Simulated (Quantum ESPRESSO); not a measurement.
# Cu(111), 5 layers against a metal electrode, stepped through the charge of the slab, part 2 of 4

What law, if any, do the results for Cu(111), 5 layers against a metal electrode follow against the charge of the slab?

Quantum ESPRESSO 7.5; plane-wave DFT, PBE, GBRV ultrasoft pseudopotentials.

So far. Step 2 (Relaxing cell and ions of the reference):  The last row is no step: it is a fresh SCF in the final cell with a new plane-wave basis, -1 meV from the row before.

**3. Relaxation with pw.x of the reference**

What the set-up leaves free in this member is relaxed.

System of this step: Cu(111), 5 layers. The cell holds 5 atoms: 5 Cu. Its edges and angles: a = 2.560 Å, b = 2.560 Å, c = 23.403 Å, α = 90.0°, β = 90.0°, γ = 60.0°. It derives from Cu. Vacuum lies along c.

Contents of ref.relax.in:

```
&control
  prefix = 'ref.relax'
  outdir = './out'
  pseudo_dir = './pseudo'
  nstep = 40
  forc_conv_thr = 0.001
  calculation = 'relax'
/
&system
  ibrav = 0
  nat = 5
  ntyp = 1
  ecutwfc = 40
  ecutrho = 200
  occupations = 'smearing'
  smearing = 'mv'
  degauss = 0.02
/
&electrons
  conv_thr = 1e-08
  mixing_beta = 0.4
  electron_maxstep = 120
  mixing_mode = 'local-TF'
/
&ions
/
ATOMIC_SPECIES
  Cu  63.5460  cu_pbe_v1.2.uspp.F.UPF
CELL_PARAMETERS angstrom
  2.55984579862552 0.00000000000000 0.00000000000000
  1.27992289931276 2.21689149138057 0.00000000000000
  0.00000000000000 0.00000000000000 23.40267336080952
ATOMIC_POSITIONS crystal
  Cu  0.666666666700 0.666666666700 0.321378924531
  Cu  0.000000000000 0.000000000000 0.410689462265
  Cu  0.333333333300 0.333333333300 0.500000000000 0 0 0
  Cu  0.666666666700 0.666666666700 0.589310537735
  Cu  0.000000000000 0.000000000000 0.678621075469
K_POINTS automatic
  12 12 1 0 0 0
```

On the command line:

```bash
$ OMP_NUM_THREADS=1 mpirun -n 4 pw.x -nk 4 -in ref.relax.in > ref.relax.out
```

The log of the run:

```text
[banner, memory and clock lines left out]
Program PWSCF v.7.5 starts

          URL

     Message from routine setup:
     using ibrav=0 with symmetry is DISCOURAGED, use correct ibrav instead

     G-vector sticks info

     bravais-lattice index     =            0
     lattice parameter (alat)  =       4.8374  a.u.
     unit-cell volume          =     896.2317 (a.u.)^3
     number of atoms/cell      =            5
     number of atomic types    =            1
     number of electrons       =        95.00
     number of Kohn-Sham states=           58
     kinetic-energy cutoff     =      40.0000  Ry
     charge density cutoff     =     200.0000  Ry
     scf convergence threshold =      1.0E-08
     mixing beta               =       0.4000
     number of iterations used =            8  local-TF  mixing
     energy convergence thresh.=      1.0E-04
     force convergence thresh. =      1.0E-03
     Exchange-correlation= SLA  PW   PBE  PBE
                           (   1   4   3   4   0   0   0)
     nstep                     =           40

     celldm(1)=   4.837407  celldm(2)=   0.000000  celldm(3)=   0.000000
     celldm(4)=   0.000000  celldm(5)=   0.000000  celldm(6)=   0.000000

     crystal axes: (cart. coord. in units of alat)
               a(1) = (   1.000000   0.000000   0.000000 )
               a(2) = (   0.500000   0.866025   0.000000 )
               a(3) = (   0.000000   0.000000   9.142220 )

     reciprocal axes: (cart. coord. in units 2 pi/alat)
               b(1) = (  1.000000 -0.577350  0.000000 )
               b(2) = (  0.000000  1.154701  0.000000 )
               b(3) = (  0.000000  0.000000  0.109383 )

     PseudoPot. # 1 for Cu read from file:
     ./pseudo/cu_pbe_v1.2.uspp.F.UPF
     Pseudo is Ultrasoft + core correction, Zval = 19.0
     Generated by new atomic code, or converted to UPF format
     Using radial grid of  867 points,  6 beta functions with:
                l(1) =   0
                l(2) =   0
                l(3) =   1
                l(4) =   1
                l(5) =   2
                l(6) =   2
     Q(r) pseudized with  8 coefficients,  rinner =    1.150   1.150   1.150
                                                       1.150   1.150

     atomic species   valence    mass     pseudopotential
     Cu               19.00    63.54600     Cu( 1.00)

     12 Sym. Ops., with inversion, found ( 6 have fractional translation)

   Cartesian axes

     site n.     atom                  positions (alat units)
         1        Cu     tau(   1) = (   1.0000000   0.5773503   2.9381168  )
         2        Cu     tau(   2) = (   0.0000000   0.0000000   3.7546134  )
         3        Cu     tau(   3) = (   0.5000000   0.2886751   4.5711100  )
         4        Cu     tau(   4) = (   1.0000000   0.5773503   5.3876066  )
         5        Cu     tau(   5) = (   0.0000000   0.0000000   6.2041031  )

     number of k points=    19  Marzari-Vanderbilt smearing, width (Ry)=  0.0200
                       cart. coord. in units 2pi/alat
        k(    1) = (   0.0000000   0.0000000   0.0000000), wk =   0.0138889
        k(    2) = (   0.0000000   0.0962250   0.0000000), wk =   0.0833333
        k(    3) = (   0.0000000   0.1924501   0.0000000), wk =   0.0833333
        k(    4) = (   0.0000000   0.2886751   0.0000000), wk =   0.0833333
        k(    5) = (   0.0000000   0.3849002   0.0000000), wk =   0.0833333
        k(    6) = (   0.0000000   0.4811252   0.0000000), wk =   0.0833333
        k(    7) = (   0.0000000  -0.5773503   0.0000000), wk =   0.0416667
        k(    8) = (   0.0833333   0.1443376   0.0000000), wk =   0.0833333
        k(    9) = (   0.0833333   0.2405626   0.0000000), wk =   0.1666667
        k(   10) = (   0.0833333   0.3367877   0.0000000), wk =   0.1666667
        k(   11) = (   0.0833333   0.4330127   0.0000000), wk =   0.1666667
        k(   12) = (   0.0833333  -0.6254628   0.0000000), wk =   0.1666667
        k(   13) = (   0.1666667   0.2886751   0.0000000), wk =   0.0833333
        k(   14) = (   0.1666667   0.3849002   0.0000000), wk =   0.1666667
        k(   15) = (   0.1666667  -0.6735753   0.0000000), wk =   0.1666667
        k(   16) = (   0.1666667  -0.5773503   0.0000000), wk =   0.0833333
        k(   17) = (   0.2500000  -0.7216878   0.0000000), wk =   0.0833333
        k(   18) = (   0.2500000  -0.6254628   0.0000000), wk =   0.1666667
        k(   19) = (   0.3333333  -0.5773503   0.0000000), wk =   0.0277778

     Dense  grid:    42655 G-vectors     FFT dimensions: (  24,  24, 200)

     Smooth grid:    30635 G-vectors     FFT dimensions: (  24,  24, 180)

     Initial potential from superposition of free atoms

     starting charge      90.0000, renormalised to      95.0000

     negative rho (up, down):  1.299E-04 0.000E+00
     Starting wfcs are   65 randomized atomic wfcs

     per-process dynamical memory:    56.7 Mb

     Self-consistent Calculation

     iteration #  1     ecut=    40.00 Ry     beta= 0.40
     Davidson diagonalization with overlap
     ethr =  1.00E-02,  avg # of iterations =  6.8

     negative rho (up, down):  3.016E-02 0.000E+00

     total energy              =   -2012.95090943 Ry
     estimated scf accuracy    <      55.49323218 Ry

     iteration #  2     ecut=    40.00 Ry     beta= 0.40
     Davidson diagonalization with overlap
     ethr =  1.00E-02,  avg # of iterations =  3.4

     negative rho (up, down):  1.055E-02 0.000E+00

     total energy              =   -2018.81827852 Ry
     estimated scf accuracy    <       0.23701410 Ry

     iteration #  3     ecut=    40.00 Ry     beta= 0.40
     Davidson diagonalization with overlap
     ethr =  2.49E-04,  avg # of iterations =  5.4

     negative rho (up, down):  3.501E-04 0.000E+00

     total energy              =   -2018.83696104 Ry
     estimated scf accuracy    <       0.13390035 Ry

     iteration #  4     ecut=    40.00 Ry     beta= 0.40
     Davidson diagonalization with overlap
     ethr =  1.41E-04,  avg # of iterations =  1.3

     negative rho (up, down):  1.542E-05 0.000E+00

     total energy              =   -2018.84585989 Ry
     estimated scf accuracy    <       0.04079321 Ry

     iteration #  5     ecut=    40.00 Ry     beta= 0.40
     Davidson diagonalization with overlap
     ethr =  4.29E-05,  avg # of iterations =  1.4

     negative rho (up, down):  2.795E-04 0.000E+00

     total energy              =   -2018.84287328 Ry
     estimated scf accuracy    <       0.03206075 Ry

     iteration #  6     ecut=    40.00 Ry     beta= 0.40
     Davidson diagonalization with overlap
[...]
-65.3690 -65.3507 -65.3501 -65.3302 -65.3193 -65.2887 -65.1254 -65.1254
   -65.0897 -65.0897 -65.0526 -65.0526  -1.8988  -1.2359  -0.3550   0.3167
     0.5835   0.7137   0.9955   1.0768   1.2048   1.3560   1.6151   1.7140
     1.7410   1.8123   1.8820   1.9618   2.1581   2.2838   2.3568   2.5133
     2.5287   2.6992   2.7774   2.8109   2.8855   2.9206   2.9888   3.2909
     4.5498   6.4910   8.3739  10.9021  11.8196  12.0344  13.2761  13.7107
    13.9976  14.5000

          k = 0.0833 0.4330 0.0000 (  3834 PWs)   bands (ev):

  -107.9755-107.9754-107.9346-107.6968-107.6968 -65.4096 -65.4032 -65.3770
   -65.3671 -65.3560 -65.3552 -65.3366 -65.3287 -65.2936 -65.1419 -65.1419
   -65.0949 -65.0949 -65.0509 -65.0509  -0.8003  -0.4347  -0.0691   0.3097
     0.4495   0.5928   0.7949   1.0565   1.3395   1.5352   1.5840   1.6547
     1.7726   1.9673   2.0984   2.3056   2.3611   2.4537   2.6636   2.6891
     2.7262   2.8521   2.9221   3.0015   3.0482   3.3312   3.5156   4.1377
     5.6600   7.6906   9.8457  10.4038  11.1332  12.2265  12.9961  13.5653
    13.7858  14.1082

          k = 0.0833-0.6255 0.0000 (  3837 PWs)   bands (ev):

  -107.9743-107.9743-107.9336-107.6957-107.6957 -65.4188 -65.4128 -65.3791
   -65.3620 -65.3589 -65.3584 -65.3431 -65.3316 -65.2965 -65.1514 -65.1514
   -65.0978 -65.0978 -65.0499 -65.0499  -0.2866  -0.1162   0.0320   0.2976
     0.3395   0.5198   0.6455   1.0184   1.3518   1.5353   1.6645   1.7136
     1.8133   2.0387   2.2261   2.4770   2.5756   2.7436   2.7679   2.8756
     2.9077   2.9636   3.0277   3.0798   3.1415   4.2861   4.8124   5.4898
     6.4404   7.0276   8.8549   9.6806  10.4272  11.3432  12.7993  13.1743
    14.6951  15.1861

          k = 0.1667 0.2887 0.0000 (  3809 PWs)   bands (ev):

  -107.9779-107.9777-107.9368-107.6991-107.6991 -65.3932 -65.3817 -65.3762
   -65.3693 -65.3519 -65.3517 -65.3291 -65.3157 -65.2900 -65.1208 -65.1208
   -65.0910 -65.0910 -65.0528 -65.0528  -2.0594  -1.3579  -0.3853   0.3843
     0.6839   0.8732   0.9423   1.0600   1.1655   1.3217   1.4942   1.5029
     1.5877   1.6708   1.9340   2.0084   2.0969   2.1934   2.3497   2.4663
     2.5193   2.6652   2.7899   2.7923   2.9070   2.9349   2.9553   3.3152
     4.4759   6.3516   8.1535  10.7603  11.6348  11.8527  13.4072  13.6794
    15.5447  15.5586

          k = 0.1667 0.3849 0.0000 (  3828 PWs)   bands (ev):

  -107.9759-107.9757-107.9349-107.6971-107.6971 -65.4024 -65.3956 -65.3750
   -65.3699 -65.3596 -65.3594 -65.3327 -65.3258 -65.2974 -65.1345 -65.1345
   -65.0989 -65.0989 -65.0511 -65.0511  -0.9442  -0.4687   0.0601   0.4237
     0.6573   0.8302   0.9279   1.1058   1.1272   1.3160   1.4880   1.5593
     1.7016   1.7440   1.8733   1.9326   2.1580   2.3329   2.3617   2.5524
     2.6378   2.7588   2.9401   2.9867   3.0398   3.4297   3.5737   4.1775
     5.5740   7.6002   9.7235  11.7567  12.2540  12.9677  13.1890  13.4848
    14.3730  14.4561

          k = 0.1667-0.6736 0.0000 (  3857 PWs)   bands (ev):

  -107.9743-107.9743-107.9336-107.6957-107.6957 -65.4115 -65.4056 -65.3760
   -65.3683 -65.3654 -65.3628 -65.3383 -65.3305 -65.3030 -65.1443 -65.1443
   -65.1050 -65.1050 -65.0499 -65.0498  -0.1477   0.0411   0.1911   0.4383
     0.5194   0.7089   0.8519   1.0677   1.2086   1.3408   1.5080   1.6532
     1.7783   1.8575   2.0711   2.1731   2.2217   2.3934   2.5899   2.6568
     2.6777   2.8310   2.9961   3.0312   3.1092   4.3665   4.7381   5.5961
     6.9889   8.4766   9.5554  10.3017  11.1449  12.0163  13.1932  13.5829
    14.0066  14.5833

          k = 0.1667-0.5774 0.0000 (  3859 PWs)   bands (ev):

  -107.9738-107.9737-107.9331-107.6951-107.6951 -65.4149 -65.4092 -65.3772
   -65.3688 -65.3680 -65.3610 -65.3415 -65.3315 -65.3051 -65.1478 -65.1478
   -65.1073 -65.1073 -65.0494 -65.0494   0.0252   0.1029   0.3102   0.4568
     0.4808   0.7243   0.7505   1.0574   1.1886   1.3527   1.6187   1.6744
     1.7216   1.9446   2.0542   2.3003   2.3892   2.4271   2.6481   2.7434
     2.8558   2.8837   2.9458   3.0060   3.0668   5.6148   6.0469   6.4886
     6.9485   7.3343   8.9636   9.9072  10.6217  11.7712  12.7540  13.4508
    13.9164  14.2814

          k = 0.2500-0.7217 0.0000 (  3857 PWs)   bands (ev):

  -107.9743-107.9743-107.9336-107.6957-107.6957 -65.4066 -65.4007 -65.3755
   -65.3736 -65.3677 -65.3649 -65.3356 -65.3294 -65.3073 -65.1395 -65.1395
   -65.1098 -65.1098 -65.0498 -65.0498  -0.0553   0.1413   0.3453   0.4540
     0.7180   0.7797   0.9239   1.0401   1.2263   1.2488   1.4282   1.4721
     1.7916   1.8172   1.8649   1.9137   2.1570   2.2982   2.4391   2.5412
     2.5813   2.8129   3.0081   3.0327   3.1045   4.3861   4.7551   5.6454
     7.1107   9.0654  10.8951  11.2038  11.5091  12.0757  12.2893  13.3401
    13.5143  14.1467

          k = 0.2500-0.6255 0.0000 (  3871 PWs)   bands (ev):

  -107.9735-107.9734-107.9328-107.6948-107.6948 -65.4072 -65.4018 -65.3828
   -65.3797 -65.3691 -65.3629 -65.3386 -65.3298 -65.3143 -65.1404 -65.1404
   -65.1181 -65.1181 -65.0491 -65.0491   0.3406   0.3680   0.5264   0.6135
     0.6513   0.8152   0.8990   0.9846   1.0725   1.2739   1.4313   1.5183
     1.8155   1.8513   1.9740   1.9933   2.1517   2.3370   2.4764   2.5469
     2.7330   2.8598   2.9308   2.9752   3.0335   5.9298   6.4686   7.4110
     8.2168   8.7505   9.5487  10.5215  10.6779  11.1937  11.6797  12.5481
    12.9255  13.8981

          k = 0.3333-0.5774 0.0000 (  3879 PWs)   bands (ev):

  -107.9731-107.9731-107.9325-107.6945-107.6945 -65.4000 -65.3931 -65.3931
   -65.3916 -65.3652 -65.3652 -65.3389 -65.3242 -65.3242 -65.1313 -65.1313
   -65.1306 -65.1306 -65.0488 -65.0488   0.5840   0.6421   0.6421   0.7150
     0.7150   0.7674   0.7706   0.9483   0.9483   1.3088   1.4805   1.4805
     1.8230   1.8348   1.8706   1.8706   2.2905   2.2905   2.4112   2.4762
     2.8284   2.8284   2.8948   2.9298   2.9298   7.9404   7.9404   8.1146
     8.3901   8.9086   8.9086   9.8846   9.8846  10.5034  11.1498  12.2959
    12.2959  14.0608

     the Fermi energy is     4.5310 ev

!    total energy              =   -2018.84065601 Ry
     estimated scf accuracy    <          6.9E-11 Ry
     smearing contrib. (-TS)   =      -0.00012072 Ry
     internal energy E=F+TS    =   -2018.84053529 Ry

     The total energy is F=E-TS. E is the sum of the following terms:
     one-electron contribution =  -14315.56143433 Ry
     hartree contribution      =    7175.39352085 Ry
     xc contribution           =    -193.95687191 Ry
     ewald contribution        =    5315.28425011 Ry

     convergence has been achieved in  11 iterations

     negative rho (up, down):  6.553E-05 0.000E+00

     Forces acting on atoms (cartesian axes, Ry/au):

     atom    1 type  1   force =     0.00000000    0.00000000    0.00098917
     atom    2 type  1   force =     0.00000000   -0.00000000    0.00004456
     atom    3 type  1   force =     0.00000000    0.00000000    0.00000000
     atom    4 type  1   force =     0.00000000    0.00000000   -0.00004456
     atom    5 type  1   force =     0.00000000    0.00000000   -0.00098917

     Total force =     0.001400     Total SCF correction =     0.000077
     Energy error            =      3.0E-06 Ry
     Gradient error          =      9.9E-04 Ry/Bohr

     bfgs converged in   3 scf cycles and   2 bfgs steps
     (criteria: energy <  1.0E-04 Ry, force <  1.0E-03 Ry/Bohr)

     End of BFGS Geometry Optimization

     Final energy             =   -2018.8406560060 Ry

     File ./out/ref.relax.bfgs deleted, as requested
Begin final coordinates

ATOMIC_POSITIONS (crystal)
Cu               0.6666666667        0.6666666667        0.3214375852
Cu              -0.0000000000       -0.0000000000        0.4106878140
Cu               0.3333333333        0.3333333333        0.5000000000    0   0   0
Cu               0.6666666667        0.6666666667        0.5893121860
Cu               0.0000000000        0.0000000000        0.6785624148
End final coordinates

     XML data file, charge density, pseudopotentials, collected wavefunctions

                                        0.00s GPU  (     716 calls)
```

Elapsed: 72 s, on 4 MPI ranks of Intel Xeon Platinum 8488C (Sapphire Rapids), shared host; peak memory 0.49 GiB.

Hardly anything moved in the relaxation; the energy changed by under 0.2 meV an atom.

 On the free atoms the largest force ends at 0.025 eV/Å.

Numbers from this step:

```
free energy  : -27467.7264 eV
Fermi energy : 4.531 eV
```

(Continued in part 3 of 4.)

[Logs are printed without paths, hosts, clocks, repeated set-up lines and the standing remarks that a program may print on its own settings, such as how far it seeks lower states.]

[Hosts, paths, dates, database ids (printed as entryN), source tags and the programs' standing remarks are cut or masked in the printed files.]

[Maps of the electrostatic potential energy from the unnamed code leave out the sawtooth potential of an applied field or a dipole correction, so their vacuum need not be flat; planar profiles and work functions include it.]
